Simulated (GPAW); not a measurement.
# 1T-NbSTe monolayer: simulated STM images

What would a tunnelling microscope show on 1T-NbSTe monolayer?

Method: GPAW, PAW setups; layer in a repeated cell with vacuum, relaxation of atoms and in-plane cell, in the first sound run; inputs show where later runs differ, in GPAW 26.7.0.

### 1. The starting structure

The cell holds 3 atoms: 1 Te, 1 Nb and 1 S. Cell: a = 3.724 Å, b = 3.724 Å, c = 17.274 Å, α = 90.0°, β = 90.0°, γ = 120.0°. Vacuum lies along c.

### 2. Relaxing the atoms

The atoms are relaxed first, since the surface dipole, and with it the work function, follows the positions of the outer layers.

run.py

```python
import json
import numpy as np
from ase import Atoms
from ase.filters import FrechetCellFilter
from ase.optimize import BFGS
from gpaw import GPAW, PW

slab = Atoms(
    ['Te', 'Nb', 'S'],
    positions=[
        [1.86193, 1.07499, 7.00000],
        [0.00000, 0.00000, 8.91023],
        [-0.00000, 2.14997, 10.27395]],
    cell=[[3.72386, 0.0, 0.0], [-1.86193, 3.22496, 0.0], [0.0, 0.0, 17.274]],
    pbc=[True, True, True])

slab.calc = GPAW(mode=PW(600), xc='PBE', kpts={'size': (9, 9, 1), 'gamma': True},
                 occupations={'name': 'fermi-dirac', 'width': 0.05}, nbands='160%',
                 convergence={'density': 1e-05}, maxiter=200,
                 symmetry={'tolerance': 1e-3}, txt='slab.txt')
result = {}
# The in-plane cell is free; stress needs a cell that repeats along all three vectors
path = []
opt = BFGS(FrechetCellFilter(slab, mask=[1, 1, 0, 0, 0, 1]), maxstep=0.2)
opt.attach(lambda: path.append((slab.get_potential_energy(), slab.positions.tolist(), slab.get_forces().tolist())))
result['relaxed'] = bool(opt.run(fmax=0.02, steps=45))
result['path'] = path
result['cell'] = slab.cell.tolist()
print('in-plane lattice', slab.cell.cellpar().round(4)[[0, 1, 5]])
energy = slab.get_potential_energy()
fermi = slab.calc.get_fermi_level()
v = slab.calc.get_electrostatic_potential().mean((0, 1)) - fermi
n = slab.calc.get_pseudo_density().mean((0, 1))
L = slab.cell[2, 2]
z = np.arange(len(v)) * L / len(v)
low, high = slab.positions[:, 2].min(), slab.positions[:, 2].max()
below, above = np.interp([low - 4.8, high + 4.8], z, v)
slopes = [np.interp(x, z, np.gradient(v, z)) for x in (low - 4.8, high + 4.8)]
eps = np.array([[slab.calc.get_eigenvalues(k, s) for k in range(len(slab.calc.get_ibz_k_points()))]
                for s in range(slab.calc.get_number_of_spins())]) - fermi
top, bottom = eps[eps < 0].max(), eps[eps > 0].min()
dipole = slab.get_dipole_moment()[2]
print(f'energy {energy:.4f} eV, Fermi level {fermi:.4f} eV, dipole {dipole:.5f} e A')
print(f'potential 4.8 A off the faces, from the Fermi level: lower {below:.4f} eV, upper {above:.4f} eV')
print(f'slope of the potential there: lower {slopes[0]:.5f}, upper {slopes[1]:.5f} eV/A')
print(f'nearest levels on the mesh: {top:.4f} and {bottom:.4f} eV')
print('magnetic moment', round(slab.get_magnetic_moment(), 3))
result.update(energy=energy, fermi=fermi, dipole=dipole, below=below, above=above, slopes=slopes, edges=[top, bottom],
              z=z.tolist(), v=v.tolist(), n=n.tolist(), positions=slab.positions.tolist(),
              forces=slab.get_forces(apply_constraint=False).tolist(), moments=slab.get_magnetic_moments().tolist())
json.dump(result, open('result.json', 'w'))
```

Command:

```bash
$ OMP_NUM_THREADS=1 OPENBLAS_NUM_THREADS=1 python run.py
```

Output:

```text
Step          Energy          fmax
BFGS:    0      -19.597773        1.269979
BFGS:    1      -19.645767        1.083441
BFGS:    2      -19.746189        0.661152
BFGS:    3      -19.754302        0.502083
BFGS:    4      -19.776427        0.244196
BFGS:    5      -19.788537        0.222770
BFGS:    6      -19.792199        0.173411
BFGS:    7      -19.792950        0.077971
BFGS:    8      -19.793109        0.028378
BFGS:    9      -19.793166        0.006061
in-plane lattice [  3.5234   3.5234 120.    ]
energy -19.7810 eV, Fermi level -0.1656 eV, dipole -0.07803 e A
potential 4.8 A off the faces, from the Fermi level: lower 4.6381 eV, upper 4.9647 eV
slope of the potential there: lower -0.07598, upper -0.07580 eV/A
nearest levels on the mesh: -0.0047 and 0.1364 eV
magnetic moment 0.0
```

The job ended after 1.7 min (1 thread of AMD EPYC 9R45 (Zen 5), shared host; peak memory 0.31 GiB).

Numbers from this step:

| Property | Result |
| --- | --- |
| dipole along the normal | -0.07803 e·Å |
| levels nearest the Fermi level on the mesh | -0.004659, 0.1364 eV from the Fermi level |

Electrostatic potential energy of an electron (without an applied field's), less the Fermi level, planar mean against z:

| z (Å) | electrostatic potential energy of an electron (without an applied field's), less the Fermi level, planar mean (eV) |
| --- | --- |
| 0.0 | 4.80 |
| 0.5 | 4.76 |
| 1.0 | 4.73 |
| 1.5 | 4.69 |
| 2.0 | 4.65 |
| 2.5 | 4.61 |
| 3.0 | 4.57 |
| 3.5 | 4.53 |
| 4.0 | 4.48 |
| 4.5 | 4.40 |
| 5.0 | 4.16 |
| 5.5 | 3.28 |
| 6.0 | -0.0804 |
| 6.5 | -10.9 |
| 7.0 | -20.9 |
| 7.5 | -9.01 |
| 8.0 | -3.69 |
| 8.5 | -11.6 |
| 9.0 | -18.0 |
| 9.5 | -8.68 |
| 10.0 | -10.4 |
| 10.5 | -12.0 |
| 11.0 | 0.462 |
| 11.5 | 4.24 |
| 12.0 | 5.00 |
| 12.5 | 5.12 |
| 13.0 | 5.12 |
| 13.5 | 5.09 |
| 14.0 | 5.05 |
| 14.5 | 5.01 |
| 15.0 | 4.97 |
| 15.5 | 4.94 |
| 16.0 | 4.90 |
| 16.5 | 4.86 |
| 17.0 | 4.82 |

Table of pseudo valence density, planar mean by z:

| z (Å) | pseudo valence density, planar mean (e/Å³) |
| --- | --- |
| 0.00 | 0 |
| 0.53 | 0 |
| 0.88 | 0 |
| 1.41 | 0 |
| 1.76 | 1.4e-6 |
| 2.29 | 5.0e-6 |
| 2.82 | 2.4e-5 |
| 3.17 | 6.6e-5 |
| 3.70 | 2.9e-4 |
| 4.23 | 0.00132 |
| 4.58 | 0.00361 |
| 5.11 | 0.0163 |
| 5.46 | 0.0437 |
| 5.99 | 0.165 |
| 6.52 | 0.292 |
| 6.87 | 0.114 |
| 7.40 | 0.341 |
| 7.93 | 0.311 |
| 8.28 | 0.403 |
| 8.81 | 1.08 |
| 9.17 | 0.908 |
| 9.69 | 0.470 |
| 10.22 | 0.375 |
| 10.58 | 0.357 |
| 11.10 | 0.173 |
| 11.63 | 0.0369 |
| 11.99 | 0.0118 |
| 12.51 | 0.00214 |
| 12.87 | 6.9e-4 |
| 13.40 | 1.3e-4 |
| 13.93 | 2.5e-5 |
| 14.28 | 8.7e-6 |
| 14.81 | 1.6e-6 |
| 15.34 | 0 |
| 15.69 | 0 |
| 16.22 | 0 |
| 16.57 | 0 |
| 17.10 | 0 |

The relaxation lowered the energy of the cell by 0.198 eV (energies extrapolated to zero smearing; the optimiser's log prints free energies). The largest force left on a free atom is 0.0061 eV/Å.

### 3. Plane waves, PBE

With the geometry fixed, the planar mean of the potential gives the vacuum level on each side.

This step: GPAW, PAW setups; slab in vacuum (GPAW 26.7.0).

The cell differs from the one that the last finished run ended in (c 17.274 → 17.365 Å).

run.py

```python
import json
import numpy as np
from ase import Atoms
from ase.dft.stm import STM
from gpaw import GPAW, PW

slab = Atoms(
    ['Te', 'Nb', 'S'],
    positions=[
        [1.76169, 1.01712, 7.00000],
        [0.00000, -0.00000, 8.95674],
        [0.00000, 2.03423, 10.36496]],
    cell=[[3.52339, 0.0, 0.0], [-1.76169, 3.05135, 0.0], [0.0, 0.0, 17.365]],
    pbc=[True, True, False])

slab.calc = GPAW(mode=PW(400), xc='PBE', kpts={'size': (9, 9, 1), 'gamma': True},
                 occupations={'name': 'fermi-dirac', 'width': 0.05}, nbands='160%',
                 convergence={'density': 1e-05}, maxiter=200,
                 poissonsolver={'dipolelayer': 'xy'},
                 symmetry={'tolerance': 1e-3}, txt='slab.txt')
result = {}
energy = slab.get_potential_energy()
fermi = slab.calc.get_fermi_level()
v = slab.calc.get_electrostatic_potential().mean((0, 1)) - fermi
n = slab.calc.get_pseudo_density().mean((0, 1))
L = slab.cell[2, 2]
z = np.arange(len(v)) * L / len(v)
low, high = slab.positions[:, 2].min(), slab.positions[:, 2].max()
below, above = np.interp([low - 4.8, high + 4.8], z, v)
slopes = [np.interp(x, z, np.gradient(v, z)) for x in (low - 4.8, high + 4.8)]
eps = np.array([[slab.calc.get_eigenvalues(k, s) for k in range(len(slab.calc.get_ibz_k_points()))]
                for s in range(slab.calc.get_number_of_spins())]) - fermi
top, bottom = eps[eps < 0].max(), eps[eps > 0].min()
dipole = slab.get_dipole_moment()[2]
print(f'energy {energy:.4f} eV, Fermi level {fermi:.4f} eV, dipole {dipole:.5f} e A')
print(f'potential 4.8 A off the faces, from the Fermi level: lower {below:.4f} eV, upper {above:.4f} eV')
print(f'slope of the potential there: lower {slopes[0]:.5f}, upper {slopes[1]:.5f} eV/A')
print(f'nearest levels on the mesh: {top:.4f} and {bottom:.4f} eV')
print('magnetic moment', round(slab.get_magnetic_moment(), 3))
result.update(energy=energy, fermi=fermi, dipole=dipole, below=below, above=above, slopes=slopes, edges=[top, bottom],
              z=z.tolist(), v=v.tolist(), n=n.tolist(), positions=slab.positions.tolist(),
              forces=slab.get_forces(apply_constraint=False).tolist(), moments=slab.get_magnetic_moments().tolist())

# Images need the states of the whole zone, up to time reversal
slab.calc = slab.calc.fixed_density(symmetry={'point_group': False}, txt='states.txt', nbands='250%',
                                    convergence={'bands': 'CBM+1.3'})
stm = STM(slab)
result['stm'] = []
for bias in [-1.0, 1.0]:
    height = high + 3.0
    current = stm.get_averaged_current(bias, height)
    x, y, h = stm.scan(bias, current)
    i, f = divmod(height / L * stm.ldos.shape[2], 1)
    I = abs((1 - f) * stm.ldos[:, :, int(i)] + f * stm.ldos[:, :, int(i) + 1])
    print(f'bias {bias} V: mean current at 3.0 A {current:.4e}, corrugation {np.ptp(h):.4f} A')
    result['stm'].append(dict(bias=bias, current=current, h=(h - high).tolist(), I=I.tolist()))
json.dump(result, open('result.json', 'w'))
```

Output:

```text
energy -19.7435 eV, Fermi level -0.1994 eV, dipole -0.05280 e A
potential 4.8 A off the faces, from the Fermi level: lower 4.3745 eV, upper 5.2589 eV
slope of the potential there: lower -0.00025, upper -0.00002 eV/A
nearest levels on the mesh: -0.0049 and 0.1333 eV
magnetic moment 0.0
bias -1.0 V: mean current at 3.0 A 1.8966e-05, corrugation 0.8469 A
bias 1.0 V: mean current at 3.0 A 3.6869e-05, corrugation 0.4452 A
```

Elapsed: 29 s, on 1 thread; peak memory 0.32 GiB.

Numbers from this step:

```
dipole along the normal                    : -0.05280 e·Å
levels nearest the Fermi level on the mesh : -0.004919, 0.1333 eV from the Fermi level
upper work function                        : 5.259 eV
lower work function                        : 4.374 eV
corrugation -1                             : 0.8469 Å
corrugation 1                              : 0.4452 Å
```

Table of electrostatic potential energy of an electron (without an applied field's), less the Fermi level, planar mean by z:

z (Å), electrostatic potential energy of an electron (without an applied field's), less the Fermi level, planar mean (eV) and a bar from the least value:
```
        0        4.8 #############################
        1        4.4 #############################
        2        4.4 #############################
        3        4.4 #############################
        4        4.4 #############################
        5        4.1 #############################
        6        0.4 ########################
        7      -21.0 
        8       -3.6 ####################
        9      -18.3 ###
       10       -9.5 #############
       11       -0.3 ########################
       12        5.0 ##############################
       13        5.2 ##############################
       14        5.3 ##############################
       15        5.3 ##############################
       16        5.3 ##############################
       17        5.2 ##############################
```

Table of pseudo valence density, planar mean by z:

| z (Å) | pseudo valence density, planar mean (e/Å³) |
| --- | --- |
| 0.00 | 0 |
| 0.43 | 0 |
| 0.86 | 0 |
| 1.29 | 1.4e-6 |
| 1.93 | 0 |
| 2.36 | 5.1e-6 |
| 2.79 | 1.9e-5 |
| 3.22 | 6.7e-5 |
| 3.64 | 2.3e-4 |
| 4.07 | 7.6e-4 |
| 4.72 | 0.00472 |
| 5.15 | 0.0159 |
| 5.57 | 0.0522 |
| 6.00 | 0.152 |
| 6.43 | 0.297 |
| 6.86 | 0.139 |
| 7.50 | 0.354 |
| 7.93 | 0.314 |
| 8.36 | 0.425 |
| 8.79 | 1.00 |
| 9.22 | 0.898 |
| 9.65 | 0.489 |
| 10.29 | 0.368 |
| 10.72 | 0.348 |
| 11.15 | 0.174 |
| 11.58 | 0.0509 |
| 12.01 | 0.0128 |
| 12.43 | 0.00316 |
| 13.08 | 4.0e-4 |
| 13.51 | 1.0e-4 |
| 13.93 | 2.7e-5 |
| 14.36 | 7.7e-6 |
| 14.79 | 2.8e-6 |
| 15.22 | 1.4e-6 |
| 15.86 | 0 |
| 16.29 | 0 |
| 16.72 | 0 |
| 17.15 | 0 |

Tip height over the top atom over a1 and a2. Sample bias -1 V, constant current at the mean current 3.0 Å over the top atom.

Ten even steps from '0' (2.40 Å) to '9' (3.25 Å):
```
013567788887765310
234678888888764321
356788999988765322
567889999988765333
678899999988765445
678999999987655455
788999999887655556
788999998877655567
788999988776655667
788888887766555667
778888777665555667
677777666655555666
666666555555555555
554555555555555555
333334455666655443
212234556666655432
001235567777655321
002356677777665320
```
Columns: a1 from 0 to 0.944; rows upwards: a2 from 0 to 0.944.

Local density of states summed over the bias window over a1 and a2. Sample bias -1 V, constant height 3.0 Å over the top atom.

Ten even steps from '0' (0.54 × 1e-5 arbitrary) to '9' (4.08 × 1e-5 arbitrary):
```
001123456654321100
011245667665421100
112456788765421100
124568898865421111
235689999865322112
346789998764322122
456899998654322223
467889887643322233
566788766543222234
456666654433222334
445555443332222333
334443333222222233
222222222222222222
111112222222222222
111111122233222111
000011223333322110
000012233443322100
000112344544321100
```
Columns: a1 from 0 to 0.944; rows upwards: a2 from 0 to 0.944.

Tip height over the top atom over a1 and a2. Sample bias 1 V, constant current at the mean current 3.0 Å over the top atom.

Ten even steps from '_' (2.74 Å) to '@' (3.19 Å):
```
__..::--==****########****==--::..__
..::--++**####%%%%%%####**++--::..__
::--++**##%%%%@@@@%%%%##**++--::....
--==**##%%%%@@@@@@%%%%##**==--::::::
==**##%%%%@@@@@@@@%%%%##**==--::::--
++**##%%@@@@@@@@@@%%##**++==------==
**##%%@@@@@@@@@@@@%%##**++--------++
**##%%@@@@@@@@@@%%##**++==------==++
**##%%%%%%%%%%%%##**++==--------==++
**####%%%%%%####**++==----------==++
****########****++==----::::----==++
++**********++++==----::::::----==++
====++++======--------::::--------==
------------------------------------
::::::::::::--------------------::::
........::::----==========----::::..
______..::--==++++++++++++==--::..__
____..::--==++**********++==--::..__
```
Columns: a1 from 0 to 0.944; rows upwards: a2 from 0 to 0.944.

Local density of states summed over the bias window over a1 and a2. Sample bias 1 V, constant height 3.0 Å over the top atom.

Ten even steps from '_' (2.35 × 1e-5 arbitrary) to '@' (6.15 × 1e-5 arbitrary):
```
____....::--==++++++++==--::....____
__....::==++**********++==::....____
....::==++**##%%%%##**++==::....____
..::==++**%%%%@@%%%%**++==::....__..
::--++**%%@@@@@@@@%%**++--::........
--==**##%%@@@@@@%%##**==--::......::
==++**%%@@@@@@@@%%**++==::::....::::
==++**%%%%@@%%%%**++==--::......::--
==++**##%%%%##**++==--::........::--
==++**********++==--::::......::::--
====++++++++====--::::........::::--
----======----::::..............::::
::::::::::::::::................::::
....................................
....................::::............
__________....::::::::::::::....____
________....::::--------::::....____
______....::--==========--::....____
```
Columns: a1 from 0 to 0.944; rows upwards: a2 from 0 to 0.944.

The potential is flat to 2.5e-4 eV/Å where it is read, so the vacuum is wide enough.

### 4. Outcome

| Property | Result |
| --- | --- |
| work function, upper and lower face | 5.259 and 4.374 eV |
| dipole along the normal | -0.0528 e Å |
| corrugation at -1 V | 0.847 Å |
| corrugation at 1 V | 0.445 Å |

What this shows: The corrugation at constant current is largest at -1 V, where the tip height varies by 0.85 Å over the cell. Negative sample bias images filled states, positive bias empty ones. The two faces differ by 0.88 eV, the step that the slab's dipole makes (e p/(ε0 A) gives 0.89 eV), so the dipole layer is needed. The images are of Tersoff-Hamann type: an s-wave tip, no tip-sample forces, heights closer than in a microscope. The starting lattice was a guess from atomic radii; the relaxation moved it by -5 %. The relaxation of atoms and cell ran in a fully periodic cell without the dipole layer, so the atoms of this polar layer felt a small spurious field. The cell holds an odd number of electrons, so without spin polarisation it must come out metallic and without a moment, whatever its true state. The layer's cell and atoms come from the relaxation; spin-orbit coupling and temperature are left out.

[Logs are printed without paths, hosts, clocks, repeated set-up lines and the standing remarks that a program may print on its own settings, such as how far it seeks lower states.]

[Hosts, paths, dates, database ids (printed as entryN), source tags and the programs' standing remarks are cut or masked in the printed files.]
